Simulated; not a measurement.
# Simulated STM of V(110)-(2x1)-La surface alloy

Aim: Tersoff-Hamann images and vacuum spectra of V(110)-(2x1)-La surface alloy.

Main program and level: unnamed code; plane-wave DFT, PBEsol, built-in PAW, in the first sound run; inputs show where later runs differ.

Most raw output is cut from this account.

## 1. Starting point

The cell holds 8 atoms: 7 V and 1 La. Cell: a = 5.231 Å, b = 2.615 Å, c = 24.570 Å, α = 90.0°, β = 90.0°, γ = 70.5°. Vacuum lies along c.

## 2. Relaxation

The structure is relaxed first, because levels and dipoles at a surface follow the positions of the outer atoms.

File input.yaml:

```yaml
crystal:
  lattice:
    - [5.2307934389, 0.0, 0.0]
    - [0.8717989065, 2.4658196744, 0.0]
    - [0.0, 0.0, 24.5703874376]
  atoms:
    - { symbol: V, position: [0.0, 0.0, 0.3459448908] }
    - { symbol: V, position: [0.5, 0.0, 0.3459448908] }
    - { symbol: V, position: [0.25, 0.5, 0.4328569302] }
    - { symbol: V, position: [0.75, 0.5, 0.4328569302] }
    - { symbol: V, position: [0.0, 0.0, 0.5197689695] }
    - { symbol: V, position: [0.5, 0.0, 0.5197689695] }
    - { symbol: V, position: [0.25, 0.5, 0.6066810088] }
    - { symbol: La, position: [0.75, 0.5, 0.6540551092] }
kpoints:
  mp_grid: { grid: [6, 11, 1] }
hamiltonian:
  xc: pbesol
scf:
  occupations: { method: fermi_dirac, width: 0.1 }
  convergence: { dr2_threshold: 1.0e-08 }
efield:
  axis: 3
  dipole_correction: true
  ramp_position: 0.97
  ramp_width: 0.06
relax:
  f_tol: 0.015
  max_steps: 90
  constraints: [{ sites: [0, 1, 2, 3] }]
output:
  write_potential: true
  write_density: true
  volumetric_format: npy
```

Launch:

```sh
$ dft run input.yaml --threads 2 --pin off --max-ram 3072MiB --backend cpu --events-out ev --progress --plain --runs-dir out
```

Wall time 3.8 min (2 threads of AMD EPYC 7R43, shared host); peak memory 0.92 GiB; 7.5 min of CPU time.

This run has no spin polarisation, although V can carry a moment.

Step by step:

```
step  energy less that of the first step (eV)  largest force component (eV/Å)
   1                                   0.0000                          0.9247
   2                                  -0.2096                          0.6737
   3                                  -0.3516                          0.3640
   4                                  -0.4039                          0.1153
   5                                  -0.4061                          0.0174
   6                                  -0.4062                          0.0039
```

Forces are held to the 2 operations that the run works with; a distortion that breaks them can't arise in this run.

The atoms that moved most (Å):

```csv
atom,dx,dy,dz,length
La8,0.000,0.000,-0.539,0.539
V7,0.000,0.000,-0.378,0.378
V6,-0.014,0.009,-0.122,0.123
V5,0.014,-0.009,-0.122,0.123
```

Numbers from this step:

- energy at zero smearing: -26353.5375 eV
- work function, upper face: 2.836 eV
- work function, lower face: 4.896 eV
- dipole along the normal: 0.1468 e·Å
- step between the vacuum levels: -2.060 eV

The relaxation took 6 steps and lowered the energy by 0.41 eV; the largest force on the free atoms ends at 0.0039 eV/Å.

The work function of the upper face is 2.84 eV.

## 3. Band densities for the images

This step: plane-wave DFT, PBEsol, built-in PAW; Tersoff-Hamann images.

In the Tersoff-Hamann model the current follows the density of the states between the Fermi level and the bias, at the tip's place. That density is a faint tail, so the mesh is dense, empty bands are added and converged tightly, and narrow windows give the spectrum.

File input.yaml:

```yaml
crystal:
  lattice:
    - [5.2307934389, 0.0, 0.0]
    - [0.8717989065, 2.4658196744, 0.0]
    - [0.0, 0.0, 24.5703874376]
  atoms:
    - { symbol: V, position: [0.0, 0.0, 0.3459448908] }
    - { symbol: V, position: [0.5, 0.0, 0.3459448908] }
    - { symbol: V, position: [0.25, 0.5, 0.4328569302] }
    - { symbol: V, position: [0.75, 0.5, 0.4328569302] }
    - { symbol: V, position: [0.0033692754, -0.0037009905, 0.5148081858] }
    - { symbol: V, position: [0.4966307246, 0.0037009905, 0.5148081858] }
    - { symbol: V, position: [0.25, 0.5, 0.5913138681] }
    - { symbol: La, position: [0.75, 0.5, 0.6321216147] }
kpoints:
  mp_grid: { grid: [12, 24, 1] }
hamiltonian:
  xc: pbesol
scf:
  occupations: { method: fermi_dirac, width: 0.05 }
  convergence: { dr2_threshold: 1.0e-09 }
  n_extra_bands: 18
efield:
  axis: 3
  dipole_correction: true
  ramp_position: 0.97
  ramp_width: 0.06
output:
  band_densities:
    - { e_range: [-0.3, 0] }
    - { e_range: [-1.0, 0] }
    - { e_range: [-2.0, 0] }
    - { e_range: [0, 0.3] }
    - { e_range: [0, 1.0] }
    - { e_range: [0, 2.0] }
    - { e_range: [-2.0, -1.8] }
    - { e_range: [-1.8, -1.6] }
    - { e_range: [-1.6, -1.4] }
    - { e_range: [-1.4, -1.2] }
    - { e_range: [-1.2, -1.0] }
    - { e_range: [-1.0, -0.8] }
    - { e_range: [-0.8, -0.6] }
    - { e_range: [-0.6, -0.4] }
    - { e_range: [-0.4, -0.2] }
    - { e_range: [-0.2, 0.0] }
    - { e_range: [0.0, 0.2] }
    - { e_range: [0.2, 0.4] }
    - { e_range: [0.4, 0.6] }
    - { e_range: [0.6, 0.8] }
    - { e_range: [0.8, 1.0] }
    - { e_range: [1.0, 1.2] }
    - { e_range: [1.2, 1.4] }
    - { e_range: [1.4, 1.6] }
    - { e_range: [1.6, 1.8] }
    - { e_range: [1.8, 2.0] }
  band_residual_tolerance: 0.0001
  dos: { projected: true, e_range: [-5, 4] }
  write_potential: true
  write_density: true
  volumetric_format: npy
```

The job ended after 7.2 min (2 threads; peak memory 3.1 GiB).

This step gave:

* energy at zero smearing: -26353.5413 eV
* work function, upper face: 2.830 eV
* work function, lower face: 4.941 eV
* dipole along the normal: 0.1505 e·Å
* decay constant at -0.3 V: 0.8600 Å⁻¹
* decay constant at -1 V: 0.9283 Å⁻¹
* decay constant at -2 V: 0.9840 Å⁻¹
* decay constant at +0.3 V: 0.8203 Å⁻¹
* decay constant at +1 V: 0.7228 Å⁻¹
* step between the vacuum levels: -2.111 eV

Tip height over the top atom over a1 and a2. Constant current at the density 2.738e-04 e/Å^3, sample bias +0.3 V.

Ten even steps from '0' (2.945 Å) to '9' (3.044 Å):
```
532000012467999987
642100012457899997
643110012457899998
753211122456789998
754221123456789988
754322233456788888
754322334566788887
654333344567788877
654333345667788776
544333345677888776
543322345778888766
433222345788888765
432112245788998765
422111235789998765
421001134689999875
421000124679999875
421000023578999976
531000013568999986
```
Columns: a1 from 0 to 0.944; rows upwards: a2 from 0 to 0.944.

Tip height over the top atom over a1 and a2. Constant current at the density 2.375e-05 e/Å^3, sample bias +0.3 V.

Values in Å, 12 rows by 16 columns, each cell a mean:
```
4.500 4.487 4.477 4.469 4.466 4.469 4.475 4.486 4.500 4.512 4.521 4.528 4.530 4.528 4.522 4.512
4.500 4.488 4.478 4.470 4.467 4.469 4.475 4.485 4.499 4.511 4.521 4.527 4.530 4.528 4.522 4.513
4.501 4.489 4.479 4.472 4.469 4.470 4.476 4.485 4.497 4.509 4.520 4.527 4.530 4.528 4.522 4.513
4.500 4.489 4.480 4.474 4.471 4.472 4.477 4.486 4.497 4.509 4.520 4.528 4.530 4.528 4.522 4.512
4.500 4.489 4.480 4.475 4.473 4.474 4.479 4.487 4.498 4.510 4.520 4.528 4.531 4.528 4.521 4.511
4.498 4.488 4.480 4.475 4.473 4.475 4.480 4.489 4.500 4.511 4.521 4.528 4.531 4.528 4.520 4.510
4.497 4.487 4.479 4.474 4.473 4.475 4.481 4.489 4.501 4.511 4.521 4.528 4.531 4.528 4.520 4.509
4.495 4.486 4.477 4.472 4.472 4.475 4.481 4.490 4.502 4.513 4.522 4.529 4.531 4.527 4.519 4.508
4.495 4.484 4.476 4.471 4.470 4.473 4.480 4.491 4.503 4.513 4.522 4.528 4.530 4.527 4.519 4.508
4.495 4.484 4.474 4.469 4.468 4.472 4.480 4.490 4.503 4.514 4.522 4.528 4.530 4.527 4.519 4.509
4.497 4.484 4.474 4.469 4.467 4.470 4.478 4.489 4.502 4.513 4.522 4.528 4.530 4.527 4.521 4.510
4.498 4.485 4.475 4.468 4.466 4.469 4.477 4.487 4.502 4.513 4.522 4.528 4.530 4.527 4.521 4.512
```
Columns: a1 from 0 to 0.944; rows upwards: a2 from 0 to 0.944.

Tip height over the top atom over a1 and a2. Constant current at the density 2.599e-03 e/Å^3, sample bias +1 V.

Ten even steps from '_' (2.72 Å) to '@' (3.22 Å):
```
++--::________..--++**%%@@@@@@@@%%##
++==::..______..--==**%%@@@@@@@@%%##
**==::..______..::==**##%%@@@@@@%%##
**==::..______..::==++##%%@@@@@@%%##
++==::..______..::==++##%%%%@@%%%%##
++==::..______..::==++**##%%%%%%####
++==::....__....::==++**##%%%%%%##**
++--::........::--==++**##%%%%####**
==--::........::--==++**##%%%%##**++
==--::........::--++**####%%%%##**++
==::....__....::==++**##%%%%%%##**++
==::..______..::==++####%%%%%%##**++
==::..______..::==++##%%%%@@%%%%##++
==::..______..::==**##%%@@@@@@%%##++
==::..______..::==**##%%@@@@@@%%##**
==--..______..::==++##%%@@@@@@@@%%**
++--..________::--++##%%@@@@@@@@%%**
++--..________..--++##%%@@@@@@@@%%##
```
Columns: a1 from 0 to 0.944; rows upwards: a2 from 0 to 0.944.

Tip height over the top atom over a1 and a2. Constant current at the density 1.244e-03 e/Å^3, sample bias -2 V.

Values in Å, 12 rows by 16 columns, each cell a mean:
```
3.01 2.99 2.97 2.95 2.95 2.95 2.96 2.97 3.00 3.02 3.05 3.07 3.08 3.08 3.06 3.04
3.02 2.99 2.97 2.96 2.95 2.95 2.95 2.97 2.99 3.01 3.03 3.05 3.07 3.07 3.06 3.04
3.02 3.00 2.98 2.96 2.95 2.95 2.95 2.96 2.98 2.99 3.01 3.03 3.05 3.05 3.05 3.04
3.01 2.99 2.98 2.96 2.96 2.95 2.96 2.96 2.97 2.98 3.00 3.02 3.03 3.04 3.04 3.03
3.00 2.99 2.97 2.96 2.96 2.96 2.96 2.97 2.98 2.98 2.99 3.00 3.01 3.02 3.02 3.01
2.99 2.98 2.97 2.96 2.96 2.96 2.97 2.98 2.99 2.99 3.00 3.00 3.00 3.00 3.00 3.00
2.98 2.97 2.96 2.96 2.96 2.97 2.98 2.99 3.00 3.01 3.01 3.01 3.01 3.00 2.99 2.99
2.97 2.97 2.96 2.96 2.96 2.97 2.98 2.99 3.01 3.02 3.03 3.03 3.02 3.01 2.99 2.98
2.97 2.96 2.95 2.95 2.95 2.96 2.98 3.00 3.02 3.04 3.05 3.05 3.04 3.03 3.01 2.99
2.98 2.96 2.95 2.95 2.95 2.96 2.98 3.00 3.02 3.04 3.06 3.06 3.06 3.04 3.02 3.00
2.99 2.97 2.96 2.95 2.95 2.95 2.97 2.99 3.02 3.04 3.06 3.08 3.08 3.06 3.04 3.02
3.00 2.98 2.96 2.95 2.95 2.95 2.96 2.98 3.01 3.04 3.06 3.08 3.08 3.07 3.06 3.03
```
Columns: a1 from 0 to 0.944; rows upwards: a2 from 0 to 0.944.

Density over a1 and a2. Constant height 4.5 Å over the top atom, sample bias +1 V.

Values in units of 1e-4 e/Å³, 12 rows by 16 columns, each cell a mean:
```
3.0 2.9 2.8 2.7 2.7 2.7 2.8 2.9 3.0 3.2 3.3 3.4 3.4 3.4 3.3 3.2
3.0 2.9 2.8 2.7 2.7 2.7 2.8 2.9 3.0 3.1 3.3 3.4 3.4 3.4 3.3 3.2
3.0 2.9 2.8 2.7 2.7 2.7 2.8 2.8 3.0 3.1 3.2 3.3 3.4 3.3 3.3 3.2
3.0 2.9 2.8 2.7 2.7 2.7 2.8 2.8 3.0 3.1 3.2 3.3 3.4 3.3 3.3 3.1
3.0 2.9 2.8 2.7 2.7 2.7 2.8 2.9 3.0 3.1 3.2 3.3 3.3 3.3 3.2 3.1
3.0 2.9 2.8 2.7 2.7 2.7 2.8 2.9 3.0 3.1 3.2 3.3 3.3 3.3 3.2 3.1
3.0 2.9 2.8 2.7 2.7 2.7 2.8 2.9 3.0 3.1 3.2 3.3 3.3 3.3 3.2 3.1
3.0 2.8 2.8 2.7 2.7 2.7 2.8 2.9 3.0 3.2 3.3 3.3 3.4 3.3 3.2 3.1
3.0 2.8 2.7 2.7 2.7 2.7 2.8 2.9 3.0 3.2 3.3 3.3 3.4 3.3 3.2 3.1
3.0 2.8 2.7 2.7 2.7 2.7 2.8 2.9 3.0 3.2 3.3 3.4 3.4 3.3 3.2 3.1
3.0 2.9 2.7 2.7 2.7 2.7 2.8 2.9 3.0 3.2 3.3 3.4 3.4 3.4 3.3 3.1
3.0 2.9 2.8 2.7 2.7 2.7 2.8 2.9 3.0 3.2 3.3 3.4 3.4 3.4 3.3 3.2
```
Columns: a1 from 0 to 0.944; rows upwards: a2 from 0 to 0.944.

Table of local density of states 4 A over the top atom by energy, zero at the Fermi level; values in e/(Å³ eV):

```csv
energy (eV),mean over the cell,over La (atom 8),over V (atom 7)
-1.90,2.2e-5,2.8e-5,1.5e-5
-1.70,6.9e-5,8.3e-5,5.9e-5
-1.50,2.3e-5,2.1e-5,2.6e-5
-1.30,1.3e-4,1.3e-4,1.3e-4
-1.10,8.4e-5,8.0e-5,8.6e-5
-0.90,1.1e-4,1.0e-4,1.2e-4
-0.70,6.4e-5,7.0e-5,5.6e-5
-0.50,1.1e-4,1.1e-4,1.1e-4
-0.30,1.2e-4,1.2e-4,1.1e-4
-0.10,1.4e-4,1.5e-4,1.3e-4
0.10,2.1e-4,2.2e-4,2.0e-4
0.30,1.1e-4,1.2e-4,1.1e-4
0.50,3.6e-4,3.1e-4,4.0e-4
0.70,0.00120,0.00141,0.00100
0.90,0.00124,0.00151,9.6e-4
1.10,0.00112,0.00139,8.5e-4
1.30,0.00216,0.00273,0.00162
1.50,0.00454,0.00592,0.00328
1.70,0.00375,0.00537,0.00226
1.90,0.00235,0.00333,0.00145
```

States from -0.3 to 0 eV. The planar mean of the window's density by height over the top atom:

```
height over the top atom (Å)  planar mean of the window's density (e/Å³)
                        1.50                                     0.00255
                        1.75                                     0.00171
                        2.00                                     0.00115
                        2.25                                      7.7e-4
                        2.50                                      5.1e-4
                        2.75                                      3.4e-4
                        3.00                                      2.2e-4
                        3.25                                      1.5e-4
                        3.50                                      9.6e-5
                        3.75                                      6.3e-5
                        4.00                                      4.1e-5
                        4.25                                      2.7e-5
                        4.50                                      1.7e-5
                        4.75                                      1.1e-5
                        5.00                                      7.2e-6
                        5.25                                      4.6e-6
                        5.50                                      2.9e-6
                        5.75                                      1.9e-6
                        6.00                                      1.2e-6
                        6.25                                      7.6e-7
                        6.50                                      4.8e-7
                        6.75                                      3.0e-7
                        7.00                                      1.9e-7
                        7.25                                      1.2e-7
```

Projected DOS per atom over height of the atomic layer and energy from the Fermi level. Layers: V2 V2 V2 V La from below.

Ten even steps from '_' (0.02 states/eV) to '@' (3.77 states/eV), each cell a mean:
```
++==----@@
==::----##
==::::--++
--..::--**
--..::--==
==::::----
++----==--
##======--
++====++--
++**++++--
::--==----
::::--==--
::::::::--
::----::::
..----....
..::::....
__....____
__________
__________
__________
__________
__________
```
Columns: height of the atomic layer (Å) from 8.5 to 15.5 (not evenly spaced); rows upwards: energy from the Fermi level (eV) from -4.97 to 1.96.

Band density in the ca plane at fractional y = 0.500, with atoms of V and La within 0.2 Å of it.

Values in Å⁻³, 8 rows by 16 columns, each cell a mean:
```
0.02 0.02 0.01 0.04 0.02 0.02 0.01 0.01 0.02 0.01 0.00 0.00 0.00 0.00 0.00 0.00
0.02 0.02 0.02 0.18 0.06 0.02 0.01 0.01 0.04 0.02 0.00 0.00 0.00 0.00 0.00 0.00
0.02 0.02 0.02 0.13 0.05 0.02 0.01 0.01 0.03 0.01 0.00 0.00 0.00 0.00 0.00 0.00
0.02 0.03 0.01 0.03 0.02 0.02 0.01 0.01 0.02 0.01 0.00 0.00 0.00 0.00 0.00 0.00
0.02 0.03 0.01 0.04 0.02 0.02 0.02 0.03 0.02 0.01 0.00 0.00 0.00 0.00 0.00 0.00
0.02 0.02 0.02 0.19 0.06 0.01 0.03 0.23 0.06 0.00 0.00 0.00 0.00 0.00 0.00 0.00
0.02 0.02 0.02 0.14 0.05 0.01 0.03 0.16 0.04 0.01 0.00 0.00 0.00 0.00 0.00 0.00
0.02 0.03 0.01 0.03 0.02 0.02 0.02 0.02 0.02 0.01 0.00 0.00 0.00 0.00 0.00 0.00
```
Columns run along c (16.0 Å, from fractional 0.29 to 0.94 of the cell), rows up along a (5.2 Å). Atoms in or near the plane, at fractional coordinates: V at (0.43, 0.25), V at (0.43, 0.75), V at (0.59, 0.25), La at (0.63, 0.75).

Band density in the ca plane at fractional y = 0.500, with atoms of V and La within 0.2 Å of it.

Ten steps, logarithmic in the rise over the least value, from '0' (0.0 Å⁻³) to '9' (1.3 Å⁻³), each cell a mean:
```
23444433344433444322233433210000000000000000
23444333467543333322233433210000000000000000
23333334689754333322234443210000000000000000
23333334699854333322234443210000000000000000
23333333578644333322233443210000000000000000
23444333355443443322233433210000000000000000
23444433344433444333333433210000000000000000
23444433344443343333444432210000000000000000
23444333467544333345665432110000000000000000
23333334689754333347997432110000000000000000
23333334699854333347997422110000000000000000
23333333578644333346886432110000000000000000
23444333355443333344455432110000000000000000
23444433344433444333334432210000000000000000
```
Columns run along c (16.0 Å, from fractional 0.29 to 0.94 of the cell), rows up along a (5.2 Å). Atoms in or near the plane, at fractional coordinates: V at (0.43, 0.25), V at (0.43, 0.75), V at (0.59, 0.25), La at (0.63, 0.75).

(Part 1 of 2 ends here.)

[Logs are printed without paths, hosts, clocks, repeated set-up lines and the standing remarks that a program may print on its own settings, such as how far it seeks lower states.]

[Hosts, paths, dates, database ids (printed as entryN), source tags and the programs' standing remarks are cut or masked in the printed files.]
